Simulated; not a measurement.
## 1T-TaS2 monolayer in a perpendicular field

Wanted: the out-of-plane response of the 1T-TaS2 monolayer. A positive field points along +c.

Calculated with an electronic-structure code; plane-wave DFT, PBE-D3(BJ), built-in PAW (set soft_1); PAW set soft_1.

**1. The structure**

The cell holds 3 atoms: 2 S and 1 Ta. Cell: a = 3.340 Å, b = 3.340 Å, c = 37.988 Å, α = 90.0°, β = 90.0°, γ = 120.0°. Vacuum lies along c.

**2. Relaxation**

The starting cell is a guess, so the in-plane lattice and the atoms are relaxed first, with the slab cut off from its images along the normal.

File input.yaml:

```yaml
crystal:
  lattice:
    - [3.34, 0.0, 0.0]
    - [-1.67, 2.8925248486, 0.0]
    - [0.0, 0.0, 37.9879602423]
  atoms:
    - { symbol: S, position: [0.6666666667, 0.3333333333, 0.4540912408] }
    - { symbol: Ta, position: [0.0, 0.0, 0.5], spin: 1.0 }
    - { symbol: S, position: [0.3333333333, 0.6666666667, 0.5459087592] }
  periodic: [true, true, false]
magnetization:
  spin_polarized: true
kpoints:
  mp_grid: { grid: [12, 12, 1] }
hamiltonian:
  xc: pbe
  dispersion: d3bj
  pseudopotentials: { kind: paw, paw: { folder: soft_1 } }
scf:
  occupations: { method: fermi_dirac, width: 0.05 }
  convergence: { dr2_threshold: 1.0e-09 }
relax:
  f_tol: 0.004
  max_steps: 90
  cell: {}
output:
  write_potential: true
  write_density: true
  volumetric_format: npy
```

Launch:

```bash
$ dft run input.yaml --threads 2 --pin off --max-ram 3072MiB --backend cpu --events-out ev --progress --plain --runs-dir out
```

Numbers of over 12 decimals in the logs are rounded to 6 here.

Output:

```text
Warning: relax.cell: scf.convergence.dr2_threshold = 1e-9 eV is looser than the 1.64903054702e-10 eV advised for a relaxation that steers and ends on the stress (1e-10 eV for each atom of the cell: 3, times the square of relax.cell.stress_2d_tol = 0.05 N/m over 13.5 Å (the atoms' height at the walk's start and 5 Å past either face), 3.707e-2 GPa, over a crystal's default 0.05). What an SCF threshold leaves in a stress goes as its square root, and in the free energy as the threshold itself, and one threshold admits the most on a small cell: [figures from the program's tests cut] Set scf.convergence.dr2_threshold to 1.64903054702e-10 eV or tighter. [rest of the remark cut]
Engine: dft, aarch64-unknown-linux-gnu
Pseudopotentials: kind: paw
Pseudopotential: S, paw, valence charge 6, recommended cutoff 420 eV (normal), soft_1/S.paw
Pseudopotential: Ta, paw, valence charge 13, recommended cutoff 420 eV (normal), soft_1/Ta.paw
Functional definition: PBE
  parameter kappa = 0.804
  parameter beta = 0.066725
  exchange = pbe_x(kappa = kappa, mu = beta*pi^2/3)
  correlation = pbe_c(beta = beta)
Crystal: 3 atoms, lattice volume = 367.003 Å³
Basis set: ecut = 420 eV, 7291 PW (Γ), exchange–correlation on 48×48×512 points (8 copies of the dense FFT grid, shifted against one another)
Bands: 17, of which v1, the nominal top of the filled ones, is band 13 counted from 1 (12 counted from 0)
Symmetry: 12 space group operations
Space group: P-3m1 (ITA 164), of the structure as read, at distance tolerance 7.2e-5 Å
Magnetic group: BNS 164.85 (UNI 1315), of the structure as read, at distance tolerance 7.2e-5 Å
k-points: 19 of 144
Non-local potential: S, projectors of the file, l = 0: 2, l = 1: 2, l = 2: 1
Non-local potential: Ta, projectors of the file, l = 0: 3, l = 1: 2, l = 2: 2, l = 3: 1
PAW form: soft (Blöchl's): semilocal exchange-correlation on the pseudo side does not see the compensation charge
PAW one-centre angular grid: S, 110 points (default); XC on 64 Gauss nodes
PAW one-centre angular grid: Ta, 590 points (default); XC on 64 Gauss nodes
Initial density: superposition of atomic densities (neutral atoms: chi_scale 0, normalization atom)
Starting moments: Σ|m| = 1 μB on 1 of 3 sites
Initial wavefunctions: pseudopotential atomic-orbital guess
Functional: x = pbe(κ = 0.804, μ = 0.219515), c = pbe(β = 0.066725)
SCF iter   1: F=—  HF=-11741.179023 eV  |F-HF|=—  |Δ(HF+E_count)|=         —  Δρ=1.13e-2 (↑1.13e-2 ↓8.62e-3)  dr2=2.10e0  dr2_m=4.36e-2  M=0.451 μB ∫|m|=0.602 μB  β_m=0.30  ethr=3.10e-3  ⟨swp⟩=18.2  Hψ=6849  notcnv=0
Mixer restart at iter 1: flushing history
preconditioner: auto → Resta (q_TF=auto, 1.744 Å⁻¹)  ε∞=1.9  [insulator: Δε(μ)=0.119 eV  Ē_g=8.434 eV  σ=0.050 eV  W_gap=0.51  n_scr=20 (ndim 8)  ℏωp=8.0 eV  f_vac=0.797  D(μ)=1.14/eV (n_scr^D=8)  ε∞_Penn≈1.9  vacuum switching on, ρ_ref=5.2e-3 e/Å³]
spin=Collinear: Resta preconditioning applied to the charge; magnetization (m = ρ↑ − ρ↓) channel mixes plain (no charge-response kernel on spin).
SCF iter   2: F=—  HF=-11740.801289 eV  |F-HF|=—  |Δ(HF+E_count)|=   3.78e-1  Δρ=6.04e-3 (↑6.04e-3 ↓5.10e-3)  dr2=4.27e-1  dr2_m=2.48e-2  M=0.389 μB ∫|m|=0.557 μB  β_m=0.38  ethr=3.10e-3  ⟨swp⟩=4.7  Hψ=1805  notcnv=0  defer=1
SCF iter   3: F=—  HF=-11740.721960 eV  |F-HF|=—  |Δ(HF+E_count)|=   7.93e-2  Δρ=3.39e-3 (↑3.39e-3 ↓2.58e-3)  dr2=7.09e-2  dr2_m=1.08e-2  M=0.336 μB ∫|m|=0.485 μB  β_m=0.45  ethr=1.71e-3  ⟨swp⟩=3.7  Hψ=1454  notcnv=0  defer=1
SCF iter   4: F=—  HF=-11740.764758 eV  |F-HF|=—  |Δ(HF+E_count)|=         —  Δρ=2.35e-3 (↑1.99e-3 ↓2.35e-3)  dr2=1.07e-2  dr2_m=1.27e-2  M=0.163 μB ∫|m|=0.251 μB  β_m=0.45  ethr=2.84e-4  ⟨swp⟩=3.6  Hψ=1646  notcnv=0  defer=1
SCF iter   5: F=—  HF=-11740.766105 eV  |F-HF|=—  |Δ(HF+E_count)|=   1.35e-3  Δρ=1.37e-3 (↑1.29e-3 ↓1.37e-3)  dr2=1.76e-3  dr2_m=5.40e-3  M=0.135 μB ∫|m|=0.201 μB  β_m=0.73  ethr=4.27e-5  ⟨swp⟩=2.9  Hψ=1270  notcnv=0  defer=1
SCF iter   6: F=—  HF=-11740.768171 eV  |F-HF|=—  |Δ(HF+E_count)|=   2.07e-3  Δρ=3.97e-4 (↑3.59e-4 ↓3.97e-4)  dr2=2.16e-4  dr2_m=4.50e-4  M=0.068 μB ∫|m|=0.095 μB  β_m=0.86  ethr=7.06e-6  ⟨swp⟩=3.3  Hψ=1690  notcnv=0  defer=1
SCF iter   7: F=—  HF=-11740.768869 eV  |F-HF|=—  |Δ(HF+E_count)|=   6.99e-4  Δρ=1.45e-4 (↑1.45e-4 ↓1.11e-4)  dr2=3.95e-5  dr2_m=4.95e-5  M=0.024 μB ∫|m|=0.031 μB  β_m=0.93  ethr=8.62e-7  ⟨swp⟩=4.3  Hψ=1739  notcnv=0  defer=1
SCF iter   8: F=—  HF=-11740.768945 eV  |F-HF|=—  |Δ(HF+E_count)|=   7.57e-5  Δρ=3.35e-5 (↑3.05e-5 ↓3.35e-5)  dr2=7.61e-7  dr2_m=3.28e-6  M=0.005 μB ∫|m|=0.006 μB  β_m=0.96  ethr=1.58e-7  ⟨swp⟩=3.6  Hψ=1566  notcnv=0  defer=1
SCF iter   9: F=—  HF=-11740.768952 eV  |F-HF|=—  |Δ(HF+E_count)|=   6.96e-6  Δρ=6.23e-6 (↑6.23e-6 ↓4.72e-6)  dr2=5.79e-8  dr2_m=8.44e-8  M=-0.000 μB ∫|m|=0.001 μB  β_m=0.98  ethr=3.04e-9  ⟨swp⟩=5.3  Hψ=2036  notcnv=0  defer=1
SCF iter  10: F=—  HF=-11740.768952 eV  |F-HF|=—  |Δ(HF+E_count)|=   1.14e-7  Δρ=9.17e-7 (↑9.17e-7 ↓7.72e-7)  dr2=5.55e-9  dr2_m=1.49e-9  M=0.000 μB ∫|m|=0.000 μB  β_m=0.98  ethr=2.32e-10  ⟨swp⟩=3.4  Hψ=1602  notcnv=0  defer=1
SCF iter  11: F=—  HF=-11740.768952 eV  |F-HF|=—  |Δ(HF+E_count)|=   3.24e-9  Δρ=1.90e-7 (↑1.90e-7 ↓9.71e-8)  dr2=8.06e-10  dr2_m=1.75e-11  M=0.000 μB ∫|m|=0.000 μB  β_m=0.91  ethr=2.22e-11  ⟨swp⟩=3.6  Hψ=1521  notcnv=0  defer=1
SCF iter  12: F=-11740.768952 eV  HF=-11740.768952 eV  |F-HF|=9.09e-11  |Δ(HF+E_count)|=  3.71e-10  Δρ=4.36e-8 (↑4.36e-8 ↓4.25e-8)  dr2=7.32e-11  dr2_m=1.06e-12  M=0.000 μB ∫|m|=0.000 μB  ethr=3.22e-12  ⟨swp⟩=9.3  Hψ=5108  notcnv=0
WARN: the starting moments were not kept: the SCF closed with an absolute magnetisation of 4.7e-6 μB, where they sum to 1 μB in size (1 site). That is at most 0.1 of that sum. Measured as dr2_m measures the in/out step, that magnetisation stands 2.9e-12 eV from none, at or under the dr2_threshold of 1.0e-9 eV: it is no larger than a step whose dr2_m would equal this threshold. The system may hold no moment; this SCF  [...]
SCF 1 converged in 12 iterations: F = -11740.768952 eV  dr2 = 7.32e-11
  greatest PAW one-centre occupation: 0.999 electrons in one spin orbital (limit 2), on the Ta atom at site 1 (counted from 0), in its partial waves of l = 0
relax step   1: F+E_penalty+E_count = -11740.76895206 eV  Δ(F+E_penalty+E_count) = +0.000e0 eV  max|allowed force component| = 2.588e0 eV/Å  Δτ_max = 0.0000 Å  P = -5.346 N/m  Ω = 367.003 Å³  fix = [c, alpha, beta]  reactions: c -0.000 N/m  (12 SCF iters, accepted)
Crystal: 3 atoms, lattice volume = 364.822 Å³
[...]
SCF iter   6: F=—  HF=-11741.333099 eV  |F-HF|=—  |Δ(HF+E_count)|=   3.24e-8  Δρ=1.57e-6 (↑1.23e-6 ↓1.57e-6)  dr2=1.10e-8  dr2_m=5.06e-9  M=-0.000 μB ∫|m|=0.000 μB  β_m=0.84  ethr=2.84e-10  ⟨swp⟩=3.4  Hψ=1473  notcnv=0
SCF iter   7: F=—  HF=-11741.333099 eV  |F-HF|=—  |Δ(HF+E_count)|=   6.64e-8  Δρ=4.27e-7 (↑4.27e-7 ↓3.46e-7)  dr2=1.21e-9  dr2_m=3.75e-10  M=-0.000 μB ∫|m|=0.000 μB  β_m=0.78  ethr=4.41e-11  ⟨swp⟩=3.5  Hψ=1517  notcnv=0
SCF iter   8: F=-11741.333099 eV  HF=-11741.333099 eV  |F-HF|=2.81e-9  |Δ(HF+E_count)|=   4.79e-9  Δρ=1.34e-7 (↑1.24e-7 ↓1.34e-7)  dr2=2.75e-10  dr2_m=1.83e-11  M=-0.000 μB ∫|m|=0.000 μB  ethr=4.00e-12  ⟨swp⟩=9.1  Hψ=5260  notcnv=0
the starting moments were not kept: the SCF closed with an absolute magnetisation of 1.5e-5 μB, where they sum to 1 μB in size (1 site). That is at most 0.1 of that sum. Measured as dr2_m measures the in/out step, that magnetisation stands 2.7e-11 eV from none, at or under the dr2_threshold of 1.0e-9 eV: it is no larger than a step whose dr2_m would equal this threshold.
SCF 3 converged in 8 iterations: F = -11741.333099 eV  dr2 = 2.75e-10
relax step   3: F+E_penalty+E_count = -11741.33309946 eV  Δ(F+E_penalty+E_count) = -1.615e-3 eV  max|allowed force component| = 1.362e-2 eV/Å  Δτ_max = 0.0043 Å  P = +0.020 N/m  Ω = 367.983 Å³  energy of the carried Pulay correction = -2.117e-5 eV  fix = [c, alpha, beta]  reactions: c +0.000 N/m  (8 SCF iters, accepted)
[...]
relax step   4: F+E_penalty+E_count = -11741.33311715 eV  Δ(F+E_penalty+E_count) = -1.770e-5 eV  max|allowed force component| = 3.053e-3 eV/Å  Δτ_max = 0.0017 Å  P = +0.006 N/m  Ω = 368.302 Å³  energy of the carried Pulay correction = -2.806e-5 eV  fix = [c, alpha, beta]  reactions: c +0.000 N/m  (6 SCF iters, accepted)
Initial wavefunctions: pseudopotential atomic-orbital guess (no wavefunctions were taken with the density)
iter 1 solved again at ethr=4.22e-7 eV; its pass at ethr=3.10e-3 eV (dr2=1.05e-4 eV) is discarded
SCF iter   1: F=—  HF=-11741.333040 eV  |F-HF|=—  |Δ(HF+E_count)|=         —  Δρ=4.30e-6 (↑4.30e-6 ↓4.30e-6)  dr2=1.75e-8  dr2_m=1.02e-11  M=-0.000 μB ∫|m|=0.000 μB  β_m=0.65  ethr=4.22e-7  ⟨swp⟩=6.4  Hψ=10109  notcnv=0
eigensolver tolerance schedule: the retry pair's looser diagonalisation over-reported the residual by 6021.28 of it (diagonalisation noise at 4.53 of the residual, at the tolerance the schedule requests for it); recorded, not acted on — ethr = c·dr2/N_el stays at c = 1.0e-1
spin=Collinear: LDOS preconditioning applied to the charge; magnetization (m = ρ↑ − ρ↓) channel mixes plain (no charge-response kernel on spin).
SCF iter   2: F=—  HF=-11741.333129 eV  |F-HF|=—  |Δ(HF+E_count)|=   8.97e-5  Δρ=1.53e-6 (↑1.53e-6 ↓1.53e-6)  dr2=9.66e-9  dr2_m=3.64e-12  M=-0.000 μB ∫|m|=0.000 μB  β_m=0.44  ethr=7.00e-11  ⟨swp⟩=6.1  Hψ=2600  notcnv=0
SCF iter   3: F=—  HF=-11741.333136 eV  |F-HF|=—  |Δ(HF+E_count)|=   6.24e-6  Δρ=1.24e-6 (↑1.24e-6 ↓1.24e-6)  dr2=1.81e-9  dr2_m=3.11e-12  M=-0.000 μB ∫|m|=0.000 μB  β_m=0.72  ethr=3.86e-11  ⟨swp⟩=2.5  Hψ=964  notcnv=0
SCF iter   4: F=-11741.333157 eV  HF=-11741.333156 eV  |F-HF|=3.83e-7  |Δ(HF+E_count)|=   2.09e-5  Δρ=1.38e-7 (↑1.38e-7 ↓1.31e-7)  dr2=2.97e-10  dr2_m=3.02e-13  M=-0.000 μB ∫|m|=0.000 μB  ethr=4.00e-12  ⟨swp⟩=14.8  Hψ=6716  notcnv=0
the starting moments were not kept: the SCF closed with an absolute magnetisation of 2.1e-6 μB, where they sum to 1 μB in size (1 site). That is at most 0.1 of that sum. Measured as dr2_m measures the in/out step, that magnetisation stands 5.4e-13 eV from none, at or under the dr2_threshold of 1.0e-9 eV: it is no larger than a step whose dr2_m would equal this threshold.
SCF 5 converged in 4 iterations: F = -11741.333157 eV  dr2 = 2.97e-10
relax step   5: F+E_penalty+E_count = -11741.33315684 eV  Δ(F+E_penalty+E_count) = -3.969e-5 eV  max|allowed force component| = 3.034e-3 eV/Å  Δτ_max = 0.0000 Å  P = +0.010 N/m  Ω = 368.302 Å³  fix = [c, alpha, beta]  reactions: c +0.000 N/m  stress off target by 9.77e-3 N/m on what of the cell is left free  SCF on the basis re-selected at this cell (its energy is not comparable with the rows above)  (4 SCF iters)
basis re-selected at this cell: Δ(F+E_penalty+E_count) = -3.969e-5 eV, ΔP = +0.004 N/m vs the last step (what re-selecting the basis moved, of the pressure what is left beyond the Pulay correction that the steps carried, after the strain that the cell walked since its last selection, with what the two solves' SCF thresholds leave and, on support functions, any second-order correction that the steps lacked; it is no m [...]
WARN: The output density's exchange-correlation potential varies sharply where the density is thin. Do not read a vacuum level from v_tot or v_xc, or from such a field of the output density. On a cell that repeats whose density bears no net charge and no dipole along the vacuum's axis use v_es (v_loc + v_h of the components); under efield.dipole_correction with no amplitude use v_es + v_field, which holds any externa [...]
SCF converged after 4 iterations
Magnetization: -0.0000 μB (12.5000 up, 12.5000 down)
Absolute magnetization: 0.0000 μB (∫|ρ↑−ρ↓|, with the PAW one-centre terms)
Spin contamination: 0.0000 ħ² per cell (⟨S²⟩ above its minimum at these occupations)
Per-site moments (μB) at R_I (Å): [(8.844039821231792e-8, 1.019041), (-9.059041562828171e-7, 1.019041), (8.84403981848342e-8, 1.019041)]
Free energy (F): -11741.333157 eV
Harris-Foulkes:  -11741.333156 eV  (|F-HF|=3.83e-7)
Internal energy: -11741.319839 eV  (E = F + TS)
E sigma→0 (E₀):  -11741.326498 eV
Entropy (-TS):   -0.013318 eV (-4.439 meV/atom)
Fermi energy:    -5.025365 eV
--- Per-component energies (eV) ---
  E_band       = -576.895031
  E_kinetic    = 603.336168
  E_local      = -48381.297966  (includes V_loc(G=0)·N_el)
  E_nonlocal   = 58.389956
  E_hartree    = 23831.989392
  E_xc         = -498.819102
  E_vxc        = -398.711736  (∫ρ·V_xc dr)
  E_paw        = -9521.862207  (= ΣΔE_a)
  E_vpaw       = -122.591493  (= ΣTr[D̂ρ^β])
  E_aug_tail   = 0.000096  (compensation charges beyond the density's cutoff)
  E_ewald      = 22167.798432
  E_disp       = -0.854609  (pairwise vdW)
  E_smearing   = -0.013318  (= −TS)
  E_closure    = -0.000000  (closes the sum)
  Σ components = -11741.333157   (vs F -11741.333157, Δ=0.00e0)
--- Forces (eV/Å), atoms counted from 1 ---
  atom   1  S      0.00000000    -0.00000000    -0.00303440
  atom   2  Ta     0.00000000    -0.00000000     0.00000000
  atom   3  S      0.00000000     0.00000000     0.00303440
  max |Σ_I F_I| component: 1.16e-18 eV/Å
--- 2D stress c σ (N/m, compression-positive) ---
        0.009772      -0.000000      -0.000000
        0.000000       0.009772       0.000000
       -0.000000       0.000000       0.000000
  P = ½ c Tr σ = 0.0098 N/m
--- Band table (eV; the first three rows and the last of 38) ---
  k-point 0 ↑: bands = [... 9 lower, -7.7287, -5.7625, -5.7625, -4.9002, -4.9002, -4.6947, -1.0428, -1.0428]
  k-point 1 ↑: bands = [... 9 lower, -7.4409, -6.5735, -6.1729, -4.8884, -4.4636, -4.3571, -1.3860, -1.0740]
  k-point 2 ↑: bands = [... 9 lower, -7.9067, -7.1271, -6.7029, -5.1587, -3.8718, -3.8589, -1.7361, -1.0740]
  k-point 18 ↓: bands = [... 9 lower, -8.6759, -8.6759, -8.5137, -3.5799, -3.4147, -3.4147, -0.6316, -0.6316]
  the weakly bound empty levels are not read free of the cell's end (no_gap_told)
--- Relaxed structure (4 steps of the walk, 4 accepted, 1 SCFs on fresh bases) ---
  F+E_penalty+E_count = -11741.33315684 eV   max|allowed force component| = 3.034e-3 eV/Å   (the final SCF, on the basis selected at the relaxed cell)
  cell:  # Å, volume = 368.3025 Å³
    - [3.345908, 0, 0]
    - [-1.672954, 2.897642, 0]
    - [0, 0, 37.9879602423]
  atoms:
    - { symbol: S, position: [0.666667, 0.333333, 0.459464] }
    - { symbol: Ta, position: [0, 0, 0.5] }
    - { symbol: S, position: [0.333333, 0.666667, 0.540536] }
```

Run time: 43 s. Hardware: 2 threads of Arm Neoverse V1, shared host; peak memory 0.67 GiB; 84 s of CPU time.

Step by step:

```csv
step,energy less that of the first step (eV),largest force component (eV/Å),volume (Å³)
1,0.0000,2.5883,367.00
2,-0.5625,0.0166,364.82
3,-0.5641,0.0136,367.98
4,-0.5642,0.0031,368.30
5*,-0.5642,0.0030,368.30
```

Relaxation steps marked * repeat the geometry before them on a plane-wave basis chosen anew for their cell, so energy and pressure can jump there.

The run keeps the 12 symmetry operations that it works with, so distortions that break them were not tested.

```csv
cell as run,before,after,change
a (Å),3.340,3.346,+0.2 %
b (Å),3.340,3.346,+0.2 %
```

The atoms that moved most (Å, along periodic axes as changes of fractional coordinates times the final cell, across vacuum about the mean position):

```csv
atom,dx,dy,dz,length
S1,0.000,0.000,0.204,0.204
S3,0.000,0.000,-0.204,0.204
```

The relaxed structure:

```xyz
3
Lattice="3.3459 0.0000 0.0000 -1.6730 2.8976 0.0000 0.0000 0.0000 37.9880" Properties=species:S:1:pos:R:3
S     1.6730    0.9659   17.4541
Ta    0.0000    0.0000   18.9940
S     0.0000    1.9318   20.5338
```

This step gave:

* energy at zero smearing: -11741.3265 eV

The lattice constant a goes from 3.340 to 3.346 Å.

[end of part 1 of 2]

[Logs are printed without paths, hosts, clocks, repeated set-up lines and the standing remarks that a program may print on its own settings, such as how far it seeks lower states.]

[Hosts, paths, dates, database ids (printed as entryN), source tags and the programs' standing remarks are cut or masked in the printed files.]

[Maps of the electrostatic potential energy from the program leave out the sawtooth potential of an applied field or a dipole correction, so their vacuum need not be flat; planar profiles and work functions include it.]
